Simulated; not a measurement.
# Na on Hf(0001): change of the work function, part 2 of 4

Aim: the work function of Hf(0001) at several coverages of Na (fcc site), and the dipole that each adsorbate carries.

Plane-wave DFT, PBE, built-in PAW.

So far, work function, upper face (eV): step 2 (the clean slab) 4.33.

## Step 3: Adsorbate added, k-mesh 4×4×1, coverage 0.111 ML

System of this step: Na/Hf(0001). The cell holds 37 atoms: 36 Hf and 1 Na. Cell: a = 9.600 Å, b = 9.600 Å, c = 28.537 Å, α = 90.0°, β = 90.0°, γ = 60.0°. Vacuum lies along c.

The clean slab as it ended is repeated in the plane and the adsorbate is set on one face; the cell's size fixes the coverage, and the k-mesh shrinks with it to keep the sampling density about even. Adsorbate and upper layers relax, since the dipole depends on the height.

input.yaml reads:

```yaml
crystal:
  lattice:
    - [9.6, 0.0, 0.0]
    - [4.8, 8.3138438763, 0.0]
    - [0.0, 0.0, 28.537341711]
  atoms:
    - { symbol: Hf, position: [0.2222222222, 0.2222222222, 0.3153762565] }
    - { symbol: Hf, position: [0.0, 0.0, 0.4040740766] }
    - { symbol: Hf, position: [0.2222222222, 0.2222222222, 0.496570711] }
    - { symbol: Hf, position: [0.0, 0.0, 0.579949475] }
    - { symbol: Hf, position: [0.2222222222, 0.5555555556, 0.3153762565] }
    - { symbol: Hf, position: [0.0, 0.3333333333, 0.4040740766] }
    - { symbol: Hf, position: [0.2222222222, 0.5555555556, 0.496570711] }
    - { symbol: Hf, position: [0.0, 0.3333333333, 0.579949475] }
    - { symbol: Hf, position: [0.2222222222, 0.8888888889, 0.3153762565] }
    - { symbol: Hf, position: [0.0, 0.6666666667, 0.4040740766] }
    - { symbol: Hf, position: [0.2222222222, 0.8888888889, 0.496570711] }
    - { symbol: Hf, position: [0.0, 0.6666666667, 0.579949475] }
    - { symbol: Hf, position: [0.5555555556, 0.2222222222, 0.3153762565] }
    - { symbol: Hf, position: [0.3333333333, 0.0, 0.4040740766] }
    - { symbol: Hf, position: [0.5555555556, 0.2222222222, 0.496570711] }
    - { symbol: Hf, position: [0.3333333333, 0.0, 0.579949475] }
    - { symbol: Hf, position: [0.5555555556, 0.5555555556, 0.3153762565] }
    - { symbol: Hf, position: [0.3333333333, 0.3333333333, 0.4040740766] }
    - { symbol: Hf, position: [0.5555555556, 0.5555555556, 0.496570711] }
    - { symbol: Hf, position: [0.3333333333, 0.3333333333, 0.579949475] }
    - { symbol: Hf, position: [0.5555555556, 0.8888888889, 0.3153762565] }
    - { symbol: Hf, position: [0.3333333333, 0.6666666667, 0.4040740766] }
    - { symbol: Hf, position: [0.5555555556, 0.8888888889, 0.496570711] }
    - { symbol: Hf, position: [0.3333333333, 0.6666666667, 0.579949475] }
    - { symbol: Hf, position: [0.8888888889, 0.2222222222, 0.3153762565] }
    - { symbol: Hf, position: [0.6666666667, 0.0, 0.4040740766] }
    - { symbol: Hf, position: [0.8888888889, 0.2222222222, 0.496570711] }
    - { symbol: Hf, position: [0.6666666667, 0.0, 0.579949475] }
    - { symbol: Hf, position: [0.8888888889, 0.5555555556, 0.3153762565] }
    - { symbol: Hf, position: [0.6666666667, 0.3333333333, 0.4040740766] }
    - { symbol: Hf, position: [0.8888888889, 0.5555555556, 0.496570711] }
    - { symbol: Hf, position: [0.6666666667, 0.3333333333, 0.579949475] }
    - { symbol: Hf, position: [0.8888888889, 0.8888888889, 0.3153762565] }
    - { symbol: Hf, position: [0.6666666667, 0.6666666667, 0.4040740766] }
    - { symbol: Hf, position: [0.8888888889, 0.8888888889, 0.496570711] }
    - { symbol: Hf, position: [0.6666666667, 0.6666666667, 0.579949475] }
    - { symbol: Na, position: [0.1111111111, 0.1111111111, 0.6846237435] }
kpoints:
  mp_grid: { grid: [4, 4, 1] }
hamiltonian:
  xc: pbe
scf:
  occupations: { method: fermi_dirac, width: 0.1 }
  convergence: { dr2_threshold: 1.0e-08 }
efield:
  axis: 3
  dipole_correction: true
  ramp_position: 0.97
  ramp_width: 0.06
relax:
  f_tol: 0.02
  max_steps: 60
  constraints:
    - { sites: [0, 1, 4, 5, 8, 9, 12, 13, 16, 17, 20, 21, 24, 25, 28, 29, 32, 33] }
output:
  write_potential: true
  write_density: true
  volumetric_format: npy
```

Launch:

```
$ dft run input.yaml --threads 4 --pin off --max-ram 16384MiB --backend cpu --events-out ev --progress --plain --runs-dir out
```

Numbers of over 12 decimals in the logs are rounded to 6 here.

Output:

```text
[...]
Crystal: 37 atoms, lattice volume = 2277.648 Å³
Basis set: ecut = 420 eV, 44441 PW (Γ), exchange–correlation on 144×144×384 points (8 copies of the dense FFT grid, shifted against one another)
Bands: 567, of which v1, the nominal top of the filled ones, is band 473 counted from 1 (472 counted from 0)
Symmetry: 6 space group operations
[...]
k-points: 4 of 16 (time reversal used)
[...]
SCF iter   1: F=—  HF=-567439.733112 eV  |F-HF|=—  |Δ(HF+E_count)|=         —  Δρ=5.79e-3  dr2=1.54e1  ethr=1.77e-3  p=0.504 e·Å  D=4.00e-2 V/Å  ΔV_dip=-1.14 eV  dr2_dipole=2.18e-4  V_vac-E_F(+/−)=3.28/4.42 eV  ⟨swp⟩=5.5  Hψ=7282  notcnv=0  defer=42
[...]
SCF iter  12: F=-567439.281888 eV  HF=-567439.281888 eV  |F-HF|=4.07e-9  |Δ(HF+E_count)|=   4.00e-8  Δρ=2.50e-7  dr2=6.85e-9  ethr=1.00e-12  p=0.567 e·Å  D=4.51e-2 V/Å  ΔV_dip=-1.29 eV  dr2_dipole=1.06e-9  V_vac-E_F(+/−)=3.09/4.38 eV  ⟨swp⟩=47.5  Hψ=64839  notcnv=15
WARN: eigensolver did not converge (k=0): 27 band(s) unlocked after 106 sweeps at occupation × residual norm < 1.00e-8 eV (lowest unlocked band 0, counted from 0, weighed at 2.000 electrons; max residual 5.68e-4 eV among the unlocked bands, 5.68e-4 eV over every band, not weighted by occupation; other slots of this pass that fall short are told together in one closing line; warning suppressed for the rest of this close's residual-converged pass)
SCF 1 converged in 12 iterations: F = -567439.281888 eV  dr2 = 6.85e-9
  Residual-converged pass: ⟨swp⟩=27.2  Hψ=10201  notcnv=27  max |occ|·‖R‖ = 1.1e-3 eV (tolerance 1.0e-8 eV)  dr2=6.85e-9  dr2_onsite=1.43e-9  max |Δocc| = 7.5e-14
[...]
relax step   1: F+E_penalty+E_count = -567439.28188836 eV  Δ(F+E_penalty+E_count) = +0.000e0 eV  max|allowed force component| = 1.355e-1 eV/Å  Δτ_max = 0.0000 Å  (12 SCF iters, accepted)
[...]
SCF iter  10: F=-567439.286858 eV  HF=-567439.286858 eV  |F-HF|=2.89e-8  |Δ(HF+E_count)|=   4.88e-8  Δρ=4.01e-7  dr2=4.64e-9  ethr=1.06e-12  p=0.543 e·Å  D=4.31e-2 V/Å  ΔV_dip=-1.23 eV  dr2_dipole=2.43e-11  V_vac-E_F(+/−)=3.15/4.38 eV  ⟨swp⟩=23.8  Hψ=25196  notcnv=0
SCF 2 converged in 10 iterations: F = -567439.286858 eV  dr2 = 4.64e-9
[...]
relax step   2: F+E_penalty+E_count = -567439.28685777 eV  Δ(F+E_penalty+E_count) = -4.969e-3 eV  max|allowed force component| = 1.512e-1 eV/Å  Δτ_max = 0.0627 Å  (10 SCF iters, accepted)
SCF iter   1: F=—  HF=-567439.304908 eV  |F-HF|=—  |Δ(HF+E_count)|=         —  Δρ=6.85e-4  dr2=5.56e-2  ethr=4.27e-5  p=0.543 e·Å  D=4.31e-2 V/Å  ΔV_dip=-1.23 eV  dr2_dipole=2.73e-4  V_vac-E_F(+/−)=3.15/4.38 eV  ⟨swp⟩=2.8  Hψ=3243  notcnv=0  defer=65
[...]
SCF iter  10: F=-567439.301013 eV  HF=-567439.301013 eV  |F-HF|=4.42e-9  |Δ(HF+E_count)|=   3.74e-8  Δρ=2.09e-7  dr2=2.84e-9  ethr=1.06e-12  p=0.542 e·Å  D=4.31e-2 V/Å  ΔV_dip=-1.23 eV  dr2_dipole=8.11e-10  V_vac-E_F(+/−)=3.15/4.38 eV  ⟨swp⟩=10.0  Hψ=17304  notcnv=0
SCF 3 converged in 10 iterations: F = -567439.301013 eV  dr2 = 2.84e-9
relax step   3: F+E_penalty+E_count = -567439.30101317 eV  Δ(F+E_penalty+E_count) = -1.416e-2 eV  max|allowed force component| = 5.784e-2 eV/Å  Δτ_max = 0.0310 Å  (10 SCF iters, accepted)
SCF iter   1: F=—  HF=-567439.301778 eV  |F-HF|=—  |Δ(HF+E_count)|=         —  Δρ=1.24e-4  dr2=4.23e-3  ethr=6.67e-6  p=0.542 e·Å  D=4.31e-2 V/Å  ΔV_dip=-1.23 eV  dr2_dipole=1.16e-3  V_vac-E_F(+/−)=3.15/4.38 eV  ⟨swp⟩=2.2  Hψ=4244  notcnv=0  defer=59
[...]
SCF iter   8: F=-567439.302009 eV  HF=-567439.302009 eV  |F-HF|=5.59e-9  |Δ(HF+E_count)|=   1.70e-8  Δρ=2.11e-7  dr2=1.61e-9  ethr=1.06e-12  p=0.534 e·Å  D=4.24e-2 V/Å  ΔV_dip=-1.21 eV  dr2_dipole=4.18e-11  V_vac-E_F(+/−)=3.17/4.38 eV  ⟨swp⟩=18.5  Hψ=22732  notcnv=0
SCF 4 converged in 8 iterations: F = -567439.302009 eV  dr2 = 1.61e-9
[...]
relax step   4: F+E_penalty+E_count = -567439.30200893 eV  Δ(F+E_penalty+E_count) = -9.958e-4 eV  max|allowed force component| = 1.075e-2 eV/Å  Δτ_max = 0.0247 Å  (8 SCF iters, accepted)
NSCF: frozen V_eff on 4 k-points
[...]
SCF converged after 8 iterations
Free energy (F): -567439.302009 eV
[...]
Internal energy: -567437.577770 eV  (E = F + TS)
E sigma→0 (E₀):  -567438.439889 eV
Entropy (-TS):   -1.724239 eV (-46.601 meV/atom)
Fermi energy:    4.759047 eV
Dipole field:    D = 0.042403 V/Å  (p = 0.533734 e·Å, saw-weighted, corrected)
Work function:   Φ+ = 3.1684 eV   Φ− = 4.3785 eV
[...]
--- Forces (eV/Å), atoms counted from 1 ---
  atom   1  Hf    -0.00881846    -0.00509134     0.63976709
  atom   2  Hf    -0.00052202    -0.00030139    -0.66518329
  atom   3  Hf    -0.00071170    -0.00041090    -0.00192120
  atom   4  Hf     0.00518890     0.00299581     0.00304430
  atom   5  Hf    -0.00836758     0.00483103     0.66609324
  atom   6  Hf    -0.00000000     0.00060277    -0.66518329
  atom   7  Hf    -0.00060755     0.00035077     0.00023100
  atom   8  Hf    -0.00000000    -0.00599163     0.00304430
  atom   9  Hf     0.00000000     0.01018268     0.63976709
  atom  10  Hf     0.02879683    -0.01662586    -0.64567583
  atom  11  Hf    -0.00000000     0.00082180    -0.00192120
  atom  12  Hf    -0.00265586     0.00153336     0.00229925
  atom  13  Hf     0.00000000    -0.00966205     0.66609324
  atom  14  Hf     0.00052202    -0.00030139    -0.66518329
  atom  15  Hf    -0.00000000    -0.00070154     0.00023100
  atom  16  Hf    -0.00518890     0.00299581     0.00304430
  atom  17  Hf     0.00836758     0.00483103     0.66609324
  atom  18  Hf     0.01931455     0.01115126    -0.65202776
  atom  19  Hf     0.00060755     0.00035077     0.00023100
  atom  20  Hf    -0.00589525    -0.00340362     0.00110859
  atom  21  Hf    -0.00335535     0.00193721     0.65649163
  atom  22  Hf    -0.00000000    -0.02230252    -0.65202776
  atom  23  Hf    -0.00139502     0.00080542    -0.00063826
  atom  24  Hf    -0.00000000     0.00680725     0.00110859
  atom  25  Hf     0.00881846    -0.00509134     0.63976709
  atom  26  Hf    -0.00000000     0.03325172    -0.64567583
  atom  27  Hf     0.00071170    -0.00041090    -0.00192120
  atom  28  Hf     0.00000000    -0.00306672     0.00229925
  atom  29  Hf    -0.00000000    -0.00387443     0.65649163
  atom  30  Hf    -0.01931455     0.01115126    -0.65202776
  atom  31  Hf     0.00000000    -0.00161084    -0.00063826
  atom  32  Hf     0.00589525    -0.00340362     0.00110859
  atom  33  Hf     0.00335535     0.00193721     0.65649163
  atom  34  Hf    -0.02879683    -0.01662586    -0.64567583
  atom  35  Hf     0.00139502     0.00080542    -0.00063826
  atom  36  Hf     0.00265586     0.00153336     0.00229925
  atom  37  Na    -0.00000000    -0.00000000    -0.01074576
  max |Σ_I F_I| component: 2.05e-5 eV/Å
--- Band table (eV) ---
  k-point 0: bands = [... 469 lower, 4.7145, 4.7500, 4.7500, 4.7802, 4.7947, 4.7947, 4.8040, 4.8040, ... 90 higher]
  k-point 1: bands = [... 469 lower, 4.7055, 4.7155, 4.7255, 4.7264, 4.7574, 4.8125, 4.8203, 4.8744, ... 90 higher]
  k-point 2: bands = [... 469 lower, 4.6001, 4.6149, 4.7549, 4.7596, 4.7656, 4.7715, 4.8766, 4.9792, ... 90 higher]
  k-point 3: bands = [... 469 lower, 4.6739, 4.7039, 4.7102, 4.7912, 4.7938, 4.8414, 4.8546, 4.8948, ... 90 higher]
--- Relaxed structure (4 steps of the walk, 4 accepted, 0 SCFs on fresh bases) ---
  F+E_penalty+E_count = -567439.30200893 eV   max|allowed force component| = 1.075e-2 eV/Å
  atoms:
    - { symbol: Hf, position: [0.222222, 0.222222, 0.315376] }
    - { symbol: Hf, position: [1.1111101403313755e-11, 1.1111101403313757e-11, 0.404074] }
    - { symbol: Hf, position: [0.222905, 0.222905, 0.496009] }
    - { symbol: Hf, position: [0.000290129, 0.000290129, 0.579204] }
    - { symbol: Hf, position: [0.222222, 0.555556, 0.315376] }
    - { symbol: Hf, position: [1.1111139786024182e-11, 0.333333, 0.404074] }
    - { symbol: Hf, position: [0.222231, 0.555551, 0.497182] }
    - { symbol: Hf, position: [0.000290129, 0.332753, 0.579204] }
    - { symbol: Hf, position: [0.222222, 0.888889, 0.315376] }
    - { symbol: Hf, position: [-2.2222168549745902e-11, 0.666667, 0.404074] }
    - { symbol: Hf, position: [0.222905, 0.887524, 0.496009] }
    - { symbol: Hf, position: [-0.000729201, 0.667031, 0.580727] }
    - { symbol: Hf, position: [0.555556, 0.222222, 0.315376] }
    - { symbol: Hf, position: [0.333333, 1.1111101403313757e-11, 0.404074] }
    - { symbol: Hf, position: [0.555551, 0.222231, 0.497182] }
    - { symbol: Hf, position: [0.332753, 0.000290129, 0.579204] }
    - { symbol: Hf, position: [0.555556, 0.555556, 0.315376] }
    - { symbol: Hf, position: [0.333333, 0.333333, 0.404074] }
    - { symbol: Hf, position: [0.555551, 0.555551, 0.497182] }
    - { symbol: Hf, position: [0.332517, 0.332517, 0.580935] }
    - { symbol: Hf, position: [0.555556, 0.888889, 0.315376] }
    - { symbol: Hf, position: [0.333333, 0.666667, 0.404074] }
    - { symbol: Hf, position: [0.557240, 0.888047, 0.496294] }
    - { symbol: Hf, position: [0.332517, 0.668300, 0.580935] }
    - { symbol: Hf, position: [0.888889, 0.222222, 0.315376] }
    - { symbol: Hf, position: [0.666667, -2.222223468803194e-11, 0.404074] }
    - { symbol: Hf, position: [0.887524, 0.222905, 0.496009] }
    - { symbol: Hf, position: [0.667031, -0.000729201, 0.580727] }
    - { symbol: Hf, position: [0.888889, 0.555556, 0.315376] }
    - { symbol: Hf, position: [0.666667, 0.333333, 0.404074] }
    - { symbol: Hf, position: [0.888047, 0.557240, 0.496294] }
    - { symbol: Hf, position: [0.668300, 0.332517, 0.580935] }
    - { symbol: Hf, position: [0.888889, 0.888889, 0.315376] }
    - { symbol: Hf, position: [0.666667, 0.666667, 0.404074] }
    - { symbol: Hf, position: [0.888047, 0.888047, 0.496294] }
    - { symbol: Hf, position: [0.667031, 0.667031, 0.580727] }
    - { symbol: Na, position: [0.111111, 0.111111, 0.681433] }
```

Elapsed: 32 min, on 4 threads of Arm Neoverse V1, shared host; peak memory 7.6 GiB; 2.1 h of CPU time.

Relaxation path:

| step | energy less that of the first step (eV) | largest force component (eV/Å) |
| --- | --- | --- |
| 1 | 0.0000 | 0.1355 |
| 2 | -0.0050 | 0.1512 |
| 3 | -0.0191 | 0.0578 |
| 4 | -0.0201 | 0.0107 |

The run keeps the 6 symmetry operations that it works with, so distortions that break them were not tested.

The atoms that moved most (Å):

| atom | dx | dy | dz | length |
| --- | --- | --- | --- | --- |
| Na37 | 0.000 | 0.000 | -0.091 | 0.091 |
| Hf20 | -0.012 | -0.007 | 0.028 | 0.031 |
| Hf24 | 0.000 | 0.014 | 0.028 | 0.031 |
| Hf32 | 0.012 | -0.007 | 0.028 | 0.031 |
| Hf28 | 0.000 | -0.006 | 0.022 | 0.023 |
| Hf12 | -0.005 | 0.003 | 0.022 | 0.023 |
| Hf36 | 0.005 | 0.003 | 0.022 | 0.023 |
| Hf8 | 0.000 | -0.005 | -0.021 | 0.022 |

The relaxed structure:

```
Hf Na
1.0
     9.60000    0.00000    0.00000
     4.80000    8.31384    0.00000
     0.00000    0.00000   28.53734
Hf Na
36 1
Direct
  0.22222 0.22222 0.31538
  0.00000 0.00000 0.40407
  0.22290 0.22290 0.49601
  0.00029 0.00029 0.57920
  0.22222 0.55556 0.31538
  0.00000 0.33333 0.40407
  0.22223 0.55555 0.49718
  0.00029 0.33275 0.57920
  0.22222 0.88889 0.31538
  0.00000 0.66667 0.40407
  0.22290 0.88752 0.49601
  0.99927 0.66703 0.58073
  0.55556 0.22222 0.31538
  0.33333 0.00000 0.40407
  0.55555 0.22223 0.49718
  0.33275 0.00029 0.57920
  0.55556 0.55556 0.31538
  0.33333 0.33333 0.40407
  0.55555 0.55555 0.49718
  0.33252 0.33252 0.58094
  0.55556 0.88889 0.31538
  0.33333 0.66667 0.40407
  0.55724 0.88805 0.49629
  0.33252 0.66830 0.58094
  0.88889 0.22222 0.31538
  0.66667 0.00000 0.40407
  0.88752 0.22290 0.49601
  0.66703 0.99927 0.58073
  0.88889 0.55556 0.31538
  0.66667 0.33333 0.40407
  0.88805 0.55724 0.49629
  0.66830 0.33252 0.58094
  0.88889 0.88889 0.31538
  0.66667 0.66667 0.40407
  0.88805 0.88805 0.49629
  0.66703 0.66703 0.58073
  0.11111 0.11111 0.68143
```

This step gave:

* energy at zero smearing: -567438.4399 eV
* work function, upper face: 3.168 eV
* work function, lower face: 4.379 eV
* dipole along the normal: 0.5337 e·Å
* step between the vacuum levels: -1.210 eV

Running mean over 2.5312 Å of the planar mean; the ramp of the sawtooth is left out. Electron's electrostatic potential energy less the Fermi level against z:

z (Å), electron's electrostatic potential energy less the Fermi level (eV) and a bar from the least value:
```
        4       4.38 ##############################
        5       4.35 ##############################
        6       4.12 #############################
        7       2.31 #########################
        8      -4.05 ##########
        9      -7.41 #
       10      -7.30 ##
       11      -7.26 ##
       12      -7.08 ##
       13      -6.70 ###
       14      -7.24 ##
       15      -8.01 
       16      -7.91 
       17      -6.73 ###
       18      -1.24 ################
       19       2.59 ##########################
       20       2.88 ##########################
       21       3.07 ###########################
       22       3.16 ###########################
       23       3.17 ###########################
       24       3.17 ###########################
       25       3.17 ###########################
```

The relaxation took 4 steps and lowered the energy by 0.020 eV; the largest force on the free atoms ends at 0.011 eV/Å.

The covered face has 3.17 eV, -1.16 eV against the clean one; the bare back face has moved by -0.00 eV, a measure of how thin the slab is.

[end of part 2 of 4]

[Logs are printed without paths, hosts, clocks, repeated set-up lines and the standing remarks that a program may print on its own settings, such as how far it seeks lower states.]

[Hosts, paths, dates, database ids (printed as entryN), source tags and the programs' standing remarks are cut or masked in the printed files.]

[Maps of the electrostatic potential energy from the program leave out the sawtooth potential of an applied field or a dipole correction, so their vacuum need not be flat; planar profiles and work functions include it.]
